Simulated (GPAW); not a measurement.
# Core-hole calculation of the Sc K edge in Sc2C (P-3m1), part 2 of 3

What does one-electron theory with a core hole give for the Sc K edge of Sc2C (P-3m1)?

GPAW 26.7.0; X-ray absorption from dipole matrix elements to empty bands, plane-wave PAW LDA.

So far. Step 2 (Ground state of the crystal): The mesh shows no gap, so the system is treated as a metal and the core electron is put at the Fermi level (neutral cell). Step 3 (Spectrum without a core hole, Sc atom 1): Main maxima below 30 eV (height): 0.4 eV (0.73), 6.0 eV (0.76), 13.8 eV (1.67) and 26.1 eV (1.72). A K edge sees empty p states. The weak features of the first eV are p character mixed into the empty d bands; the main 4p edge lies above them.

### Step 5. Spectrum with XCH, Sc atom 1

The holes are 5.7 Å apart. In GPAW the data set carries the hole's charge, so charge=0 means a charged cell and charge=-1 a neutral one. The excited electron is kept in the cell, where it fills the lowest empty states and screens the hole. After the field has converged, empty bands are computed with the density fixed and the dipole matrix elements are summed.

Input file xas.py:

```python
import numpy as np
from ase import Atoms
from ase.parallel import parprint, paropen
from gpaw import GPAW, PW, FermiDirac, Mixer, MixerDif, setup_paths
from gpaw.test import gen
setup_paths.insert(0, '.')
gen('Sc', name='fch1s', xcname='LDA', corehole=(1, 0, 1), write_xml=True)
from gpaw.mpi import world
world.barrier()

atoms = Atoms('Sc6C3',
    cell=[[0, 0, -5.64986816],
     [4.99925573, -2.88632164, 0],
     [-0, -5.77264328, 0]],
    scaled_positions=[[0.71756367, 0, 0.66666667],
     [0.71756367, 0.33333333, 0],
     [0.71756367, 0.66666667, 0.33333333],
     [0.28243633, 0.33333333, 0.66666667],
     [0.28243633, 0.66666667, 0],
     [0.28243633, 0, 0.33333333],
     [0.5, 0, 0],
     [0.5, 0.33333333, 0.33333333],
     [0.5, 0.66666667, 0.66666667]],
    pbc=True)
atoms.calc = calc = GPAW(legacy_gpaw=True, mode=PW(430, force_complex_dtype=True), xc='LDA', setups={0: 'fch1s'},
    kpts={'size': (5, 5, 5), 'gamma': True}, occupations=FermiDirac(0.1),
    charge=-1, mixer=Mixer(0.1, 5, 50), maxiter=150,
    convergence={'density': 0.0001, 'eigenstates': 1e-6}, txt='scf.txt')
energy = atoms.get_potential_energy() + calc.get_reference_energy()
ef = calc.get_fermi_level()
out = dict(energy=energy, fermi=ef, forces=atoms.get_forces().tolist())
parprint(f'all-electron energy {energy:.4f} eV, Fermi level {ef:.4f} eV')
ev = np.array([[calc.get_eigenvalues(k, s) for k in range(len(calc.get_ibz_k_points()))] for s in range(calc.get_number_of_spins())])
out['homo'], out['lumo'], out['counts'] = ev[ev < ef].max(), ev[ev > ef].min(), sorted(set((ev < ef).sum((0, 2)).tolist()))
out['filled'] = (ev[:, 0] < ef).sum(1).tolist()

from ase.units import Ha
from gpaw.xas import dipole_matrix_elements
nb = int(calc.get_number_of_electrons() / 2) + 130
top, nb = nb, nb + 8 + nb // 12
nscf = calc.fixed_density(kpts={'size': (5, 5, 5), 'gamma': True}, nbands=nb,
    convergence={'bands': top, 'eigenstates': 1e-5}, maxiter=60, txt='nscf.txt')
cell = atoms.cell.array
ops = [cell.T @ U.T @ np.linalg.inv(cell.T) for U in nscf.wfs.kd.symmetry.op_scc]
E = np.arange(-6, 34, 0.1)
fwhm = np.interp(E, [4, 25], [0.9, 3.5])
Y, X, zero, highest = 0, 0, 1e9, 1e9
for spin in range(nscf.get_number_of_spins()):
    wfs = nscf.wfs
    A = dipole_matrix_elements(wfs.setups[0])
    eps = np.zeros((wfs.kd.nibzkpts, nb))
    d = np.zeros((3, A.shape[1], wfs.kd.nibzkpts, nb), complex)
    for kpt in wfs.kpt_u:
        if kpt.s == spin and 0 in kpt.P_ani:
            eps[kpt.k] = kpt.eps_n * Ha
            d[:, :, kpt.k] = (kpt.weight * wfs.nspins / 2) ** 0.5 * np.inner(A, kpt.P_ani[0])
    world.sum(eps)
    world.sum(d)
    T = np.einsum('amkn,bmkn->abkn', d, d.conj()).real
    T = sum(np.einsum('ai,ijkn,bj->abkn', R, T, R) for R in ops) / len(ops)
    empty = eps > ef
    zero, highest = min(zero, eps[empty].min()), min(highest, eps[:, top - 1].min())
    lines = [(eps, T, empty)] if spin == 0 else lines + [(eps, T, empty)]
for eps, T, empty in lines:
    f = np.einsum('aakn->akn', T).reshape(3, -1)
    x = eps.ravel() - zero
    w = np.interp(x, E, fwhm) / 2.35482
    g = np.exp(-0.5 * ((E[:, None] - x) / w) ** 2) / (w * (2 * np.pi) ** 0.5)
    Y = Y + (f * empty.ravel()) @ g.T
    X = X + (f * ~empty.ravel()) @ g.T
out.update(E=E.round(2).tolist(), xas=Y.tolist(), xes=X.tolist(), zero=zero, valid=highest - zero, nk=len(eps), nb=nb)
for i in range(0, len(E), 10):
    parprint(f'{E[i]:7.2f}', *(f'{v:10.3e}' for v in Y[:, i]))
import json
with paropen('out.json', 'w') as f:
    json.dump(out, f)
```

Started as:

```console
$ OMP_NUM_THREADS=1 mpirun -n 2 gpaw python xas.py
```

Numbers of over 12 decimals in the logs are rounded to 6 here.

Log:

```text
Input parameters:
  charge: -1
  convergence: {density: 0.0001,
                eigenstates: 1e-06}
  kpts: {gamma: True,
         size: (5, 5, 5)}
  maxiter: 150
  mixer: {backend: pulay,
          beta: 0.1,
          method: separate,
          nmaxold: 5,
          weight: 50}
  mode: {ecut: 430.0,
         force_complex_dtype: True,
         name: pw}
  occupations: {fixmagmom: False,
                name: fermi-dirac,
                width: 0.1}
  setups: {0: fch1s}

Initialize ...

[... PAW data sets ...]

Reference energy: -123000.634077  # eV

Spin-paired calculation

[... convergence settings ...]
Symmetries present (total): 2
  [... symmetry matrices ...]

125 k-points: 5 x 5 x 5 Monkhorst-Pack grid
39 k-points in the irreducible part of the Brillouin zone
       k-points in crystal coordinates                weights
   0:     0.00000000    0.00000000    0.00000000          1/125
   1:     0.00000000    0.20000000    0.00000000          2/125
   2:     0.00000000    0.20000000    0.20000000          4/125
   3:     0.00000000    0.20000000    0.40000000          2/125
   4:     0.00000000    0.40000000   -0.40000000          4/125
   5:     0.00000000    0.40000000   -0.20000000          2/125
   6:     0.00000000    0.40000000    0.00000000          2/125
   7:     0.00000000    0.40000000    0.20000000          4/125
   8:     0.00000000    0.40000000    0.40000000          4/125
   9:     0.20000000   -0.40000000    0.20000000          2/125
          ...
  38:     0.40000000    0.40000000    0.40000000          4/125

Wave functions: Plane wave expansion
  Cutoff energy: 430.000 eV
  Number of coefficients (min, max): 3283, 3343
  Pulay-stress correction: 0.000000 eV/Ang^3 (de/decut=0.000000)
  Using FFTW library
  Wavefunction extrapolation:
    Improved wavefunction reuse through dual PAW basis

Occupation numbers: Fermi-Dirac:
  width: 0.1000  # eV

Eigensolver
   Davidson(niter=2)

Densities:
  Coarse grid: 28*28*28 grid
  Fine grid: 56*56*56 grid
  Total Charge: 0.000000

Density mixing:
  Method: separate
  Backend: pulay
  Linear mixing parameter: 0.1
  old densities: 5
  Width of damping distribution: 1.1
  Damping of long wavelength oscillations: 50

[... Hamiltonian set-up ...]
Number of atoms: 9
Number of atomic orbitals: 90
Number of bands in calculation: 52
Number of valence electrons: 79
Bands to converge: occupied

... initialized

Initializing position-dependent things.

Density initialized from atomic densities
Creating initial wave functions:
  52 bands from LCAO basis set

          Sc      Sc

            ScSc

        Sc     CSc

Atomic positions and initial magnetic moments

Positions:
   0 Sc     0.000000   -3.848429   -4.054140    ( 0.0000,  0.0000,  0.0000)
   1 Sc     1.666419   -0.962107   -4.054140    ( 0.0000,  0.0000,  0.0000)
   2 Sc     3.332837   -3.848429   -4.054140    ( 0.0000,  0.0000,  0.0000)
   3 Sc     1.666419   -4.810536   -1.595728    ( 0.0000,  0.0000,  0.0000)
   4 Sc     3.332837   -1.924214   -1.595728    ( 0.0000,  0.0000,  0.0000)
   5 Sc     0.000000   -1.924214   -1.595728    ( 0.0000,  0.0000,  0.0000)
   6 C      0.000000    0.000000   -2.824934    ( 0.0000,  0.0000,  0.0000)
   7 C      1.666419   -2.886322   -2.824934    ( 0.0000,  0.0000,  0.0000)
   8 C      3.332837   -5.772643   -2.824934    ( 0.0000,  0.0000,  0.0000)

Unit cell:
           periodic     x           y           z      points  spacing
  1. axis:    yes    0.000000    0.000000   -5.649868    28     0.2018
  2. axis:    yes    4.999256   -2.886322    0.000000    28     0.1785
  3. axis:    yes    0.000000   -5.772643    0.000000    28     0.1785

  Lengths:   5.649868   5.772643   5.772643
  Angles:   60.000000  90.000000  90.000000

Effective grid spacing dv^(1/3) = 0.1951

iter:   1  -102.903853
iter:   2   -82.832102   +0.40  -0.82
iter:   3   -79.186084   +0.21  -1.11
iter:   4   -78.480060   +0.57  -1.20
iter:   5   -80.303434   +0.19  -1.28
iter:   6   -80.612079   -0.16  -1.38
iter:   7   -78.076883   -0.64  -1.41
iter:   8   -77.811612   -0.82  -1.59
[...]
iter:  13   -77.916072   -1.95  -2.09
iter:  14   -77.906327c  -2.22  -2.16
iter:  15   -77.926149c  -2.32  -2.16
iter:  16   -77.838273   -2.13  -2.14
iter:  17   -77.833690   -2.40  -2.44
iter:  18   -77.831836c  -2.45  -2.51
iter:  19   -77.832052c  -2.73  -2.69
iter:  20   -77.831362c  -3.05  -2.80
iter:  21   -77.830788c  -3.37  -2.97
iter:  22   -77.830375c  -3.82  -3.23
iter:  23   -77.830399c  -4.25  -3.39
iter:  24   -77.830490c  -4.56  -3.51
iter:  25   -77.830384c  -4.51  -3.59
iter:  26   -77.830482c  -4.74  -3.97
iter:  27   -77.830477c  -5.04  -4.07c
iter:  28   -77.830467c  -5.19  -4.12c
iter:  29   -77.830475c  -5.53  -4.21c
iter:  30   -77.830466c  -5.83  -4.32c
iter:  31   -77.830456c  -5.78  -4.43c
iter:  32   -77.830458c  -6.14c -4.62c

Converged after 32 iterations.

Dipole moment: (0.000000, 0.173956, 0.212140) |e|*Ang

Energy contributions relative to reference atoms: (reference = -123000.634077)

Kinetic:        +15.836601
Potential:      -20.897523
External:        +0.000000
XC:             -73.543746
Entropy (-ST):   -0.317968
Local:           +0.933194
SIC:             +0.000000
--------------------------
Free energy:    -77.989443
Extrapolated:   -77.830458

Showing only first 2 kpts
 Kpt  Band  Eigenvalues  Occupancy
  0    37      5.52350    1.34890
  0    38      5.52351    1.34883
  0    39      5.73706    0.39335
  0    40      5.73706    0.39334

  1    37      5.27117    1.92547
  1    38      5.40790    1.73622
  1    39      5.59402    1.01158
[...]
Fermi level: 5.59634

No gap
No difference between direct/indirect transitions

Forces in eV/Ang:
  0 Sc    0.00000    0.00001    2.34731
  1 Sc   -0.00003   -0.00003    0.40653
  2 Sc    0.00003   -0.00003    0.40653
  3 Sc   -0.07683    0.04439   -0.56760
  4 Sc    0.07683    0.04439   -0.56760
  5 Sc    0.00000   -0.08875   -0.56758
  6 C     0.00000    0.84874   -0.48562
  7 C    -0.73503   -0.42437   -0.48561
  8 C     0.73503   -0.42437   -0.48561
Scalar-relativistic atomic LDA calculation for Sc (Scandium, Z=21)
Core hole in 1s state (1s occupation: 1.0)
600 radial gridpoints.
|------------------------------------------------|
|------------------------------------------------|
[... the atom generator's iteration count ...]

Energy contributions:
-------------------------
Kinetic:     +599.923904
XC:           -31.351934
Potential:  -1165.237108
-------------------------
Total:       -596.665138

state      eigenvalue         ekin         rmax
-----------------------------------------------
1s^1.0 :  -170.075968   218.559873        0.047
2s^2.0 :   -19.622389    39.292564        0.276
2p^6.0 :   -16.820642    39.107669        0.221
3s^2.0 :    -2.695770     8.374742        0.880
3p^6.0 :    -1.901345     7.380150        0.895
3d^1.0 :    -0.610272     4.556744        0.924
4s^2.0 :    -0.439327     1.272882        2.638
4p^0.0 :    -0.291045     0.931272        3.098
-----------------------------------------------
(units: Bohr and Hartree)

Generating PAW setup
Kinetic energy of the core from tauc = 534.299129
Cutoffs:
rc(s)=2.320
rc(p)=2.420
rc(d)=2.260
rc(vbar)=2.260
rc(comp)=2.320
rc(nct)=2.420

Kinetic energy of the core states: 531.791014
Charge: 1.0
Core electrons: 9.0
Valence electrons: 11.0
Pseudo-core charge: 0.000001
Shape function alpha=1.858
Pseudo-electron charge 4.365555
state    eigenvalue         norm
--------------------------------
3s(2) :    -2.695770     0.374397
4s(2) :    -0.439327     0.979167
3p(6) :    -1.901345     0.210513
4p(0) :    -0.291045     0.976764
3d(1) :    -0.610272     0.395350
*d    :     0.389728
--------------------------------

Diagonalizing with gridspacing h=0.050

state   all-electron     PAW
-------------------------------
3s:      -2.695770    -2.696238
3p:      -1.901345    -1.902305
3d:      -0.610272    -0.610960
*f:                   -0.029235
-------------------------------
all-electron energy -123078.4645 eV, Fermi level 5.5963 eV
[...]
31.00  8.309e-07  8.309e-07  7.106e-07
  32.00  8.404e-07  8.404e-07  7.211e-07
  33.00  8.303e-07  8.303e-07  7.707e-07
```

Run time: 11 min. Hardware: 2 MPI ranks of Arm Neoverse V2, shared host; peak memory 0.63 GiB.

The Sc K spectrum, Sc atom 1, excited-electron core hole (neutral cell) (energy from the lowest empty level; intensity scaled to a mean of 1 over the first 20 eV; polarised curves are means over the symmetry-equivalent atoms):

```
E (eV)  isotropic  ε ⊥ c  ε ∥ c
  -2.0       0.00   0.00   0.00
  -1.5       0.00   0.00   0.00
  -1.0       0.01   0.01   0.00
  -0.5       0.11   0.14   0.04
   0.0       0.48   0.59   0.26
   0.5       0.63   0.70   0.48
   1.0       0.42   0.44   0.38
   1.5       0.20   0.21   0.18
   2.0       0.17   0.18   0.17
   2.5       0.19   0.20   0.17
   3.0       0.20   0.21   0.17
   3.5       0.28   0.27   0.29
   4.0       0.35   0.36   0.33
   4.5       0.39   0.44   0.30
   5.0       0.46   0.48   0.42
   5.5       0.55   0.44   0.76
   6.0       0.60   0.38   1.05
   6.5       0.59   0.37   1.05
   7.0       0.65   0.48   1.01
   7.5       0.78   0.66   1.02
   8.0       0.91   0.87   1.00
   8.5       1.04   1.05   1.01
   9.0       1.13   1.15   1.09
   9.5       1.17   1.18   1.15
  10.0       1.18   1.22   1.11
  10.5       1.19   1.28   1.01
  11.0       1.21   1.32   0.97
  11.5       1.28   1.37   1.10
  12.0       1.42   1.45   1.36
  12.5       1.58   1.57   1.61
  13.0       1.69   1.69   1.71
  13.5       1.71   1.76   1.61
  14.0       1.66   1.77   1.44
  14.5       1.59   1.74   1.29
  15.0       1.52   1.67   1.23
  15.5       1.47   1.58   1.23
  16.0       1.42   1.49   1.27
  16.5       1.38   1.42   1.31
  17.0       1.37   1.37   1.37
  17.5       1.37   1.33   1.44
  18.0       1.36   1.29   1.50
  18.5       1.35   1.25   1.55
  19.0       1.32   1.20   1.57
  19.5       1.30   1.16   1.57
  20.0       1.27   1.13   1.55
  20.5       1.25   1.11   1.53
  21.0       1.24   1.11   1.51
  21.5       1.26   1.14   1.50
  22.0       1.29   1.19   1.50
  22.5       1.35   1.27   1.49
  23.0       1.41   1.37   1.47
  23.5       1.46   1.48   1.42
  24.0       1.50   1.57   1.36
  24.5       1.52   1.64   1.30
  25.0       1.53   1.67   1.24
  25.5       1.52   1.68   1.21
  26.0       1.51   1.67   1.20
  26.5       1.49   1.63   1.21
  27.0       1.47   1.59   1.23
  27.5       1.45   1.54   1.26
  28.0       1.43   1.50   1.28
  28.5       1.41   1.47   1.30
  29.0       1.40   1.45   1.31
  29.5       1.40   1.44   1.30
  30.0       1.40   1.45   1.29
  30.5       1.40   1.46   1.27
  31.0       1.41   1.48   1.26
  31.5       1.41   1.49   1.26
  32.0       1.42   1.49   1.28
```

Main maxima below 30 eV (height): 0.4 eV (0.64), 13.3 eV (1.71) and 25.0 eV (1.53). 

The total-energy difference is 4493.24 eV. One term is added: -21.68 eV, since the hole is spin-paired here and a spin-polarised one costs that much less in the free atom (computed apart). The photon energy is then 4471.56 eV. The tabulated edge of the element is 4492 eV. The functional leaves an error in such absolute values: in the free atom LDA prices this hole 12.5 eV below PBE (computed apart), and PBE is itself good to a few eV.

### Step 6. Cell without a hole, the energy reference

The cell and mesh change for the next run, so it gets a reference energy of its own.

Input file scf.py:

```python
import numpy as np
from ase import Atoms
from ase.parallel import parprint, paropen
from gpaw import GPAW, PW, FermiDirac, Mixer, MixerDif, setup_paths
from gpaw.test import gen
setup_paths.insert(0, '.')
gen('Sc', name='nch1s', xcname='LDA', corehole=(1, 0, 0), write_xml=True)
from gpaw.mpi import world
world.barrier()

atoms = Atoms('Sc2C',
    cell=[[1.66641858, -2.88632164, 0],
     [-3.33283715, 0, 0],
     [0, 0, -5.64986816]],
    scaled_positions=[[0.33333333, 0.66666667, 0.71756367],
     [0.66666667, 0.33333333, 0.28243633],
     [0, 0, 0.5]],
    pbc=True)
atoms.calc = calc = GPAW(legacy_gpaw=True, mode=PW(430, force_complex_dtype=True), xc='LDA', setups={0: 'nch1s'},
    kpts={'size': (8, 8, 5), 'gamma': True}, occupations=FermiDirac(0.1),
    charge=0, mixer=Mixer(0.1, 5, 50), maxiter=150,
    convergence={'density': 0.0001, 'eigenstates': 1e-6}, txt='scf.txt')
energy = atoms.get_potential_energy() + calc.get_reference_energy()
ef = calc.get_fermi_level()
out = dict(energy=energy, fermi=ef, forces=atoms.get_forces().tolist())
parprint(f'all-electron energy {energy:.4f} eV, Fermi level {ef:.4f} eV')
ev = np.array([[calc.get_eigenvalues(k, s) for k in range(len(calc.get_ibz_k_points()))] for s in range(calc.get_number_of_spins())])
out['homo'], out['lumo'], out['counts'] = ev[ev < ef].max(), ev[ev > ef].min(), sorted(set((ev < ef).sum((0, 2)).tolist()))
out['filled'] = (ev[:, 0] < ef).sum(1).tolist()
import json
with paropen('out.json', 'w') as f:
    json.dump(out, f)
```

Started as:

```console
$ OMP_NUM_THREADS=1 mpirun -n 2 gpaw python scf.py
```

Log:

```text
Input parameters:
  convergence: {density: 0.0001,
                eigenstates: 1e-06}
  kpts: {gamma: True,
         size: (8, 8, 5)}
  maxiter: 150
  mixer: {backend: pulay,
          beta: 0.1,
          method: separate,
          nmaxold: 5,
          weight: 50}
  mode: {ecut: 430.0,
         force_complex_dtype: True,
         name: pw}
  occupations: {fixmagmom: False,
                name: fermi-dirac,
[...]
4s(2) :    -0.157729     0.974367
3p(6) :    -1.233599     0.308068
4p(0) :    -0.055869     0.980668
3d(1) :    -0.125875     0.602148
*d    :     0.874125
--------------------------------

Diagonalizing with gridspacing h=0.050

state   all-electron     PAW
-------------------------------
3s:      -2.010394    -2.010857
3p:      -1.233599    -1.234662
3d:      -0.125875    -0.126424
*f:                    0.063053
-------------------------------
all-electron energy -42523.9044 eV, Fermi level 5.7382 eV
[key lines of the parts left out:]
Converged after 31 iterations.
Dipole moment: (-0.000000, 0.000000, -0.000000) |e|*Ang
Free energy:    -21.889102
Fermi level: 5.73825
```

It took 28 s on 2 MPI ranks; peak memory 0.2 GiB.

(Part 2 of 3 ends here.)

[Banner, clock and machine lines of the logs are left out without a mark of their own.]

[Logs are printed without paths, hosts, clocks, repeated set-up lines and the standing remarks that a program may print on its own settings, such as how far it seeks lower states.]

[Hosts, paths, dates, database ids (printed as entryN), source tags and the programs' standing remarks are cut or masked in the printed files.]

[Lists of maxima count a maximum above −3 eV only where it reaches 4 % of the highest in the window and stands out from its surroundings by 2 % of it (1.5 % where it reaches 55 %); shoulders and weaker maxima are passed over, and of the rest the first, up to two pre-edge ones and the few strongest are named.]
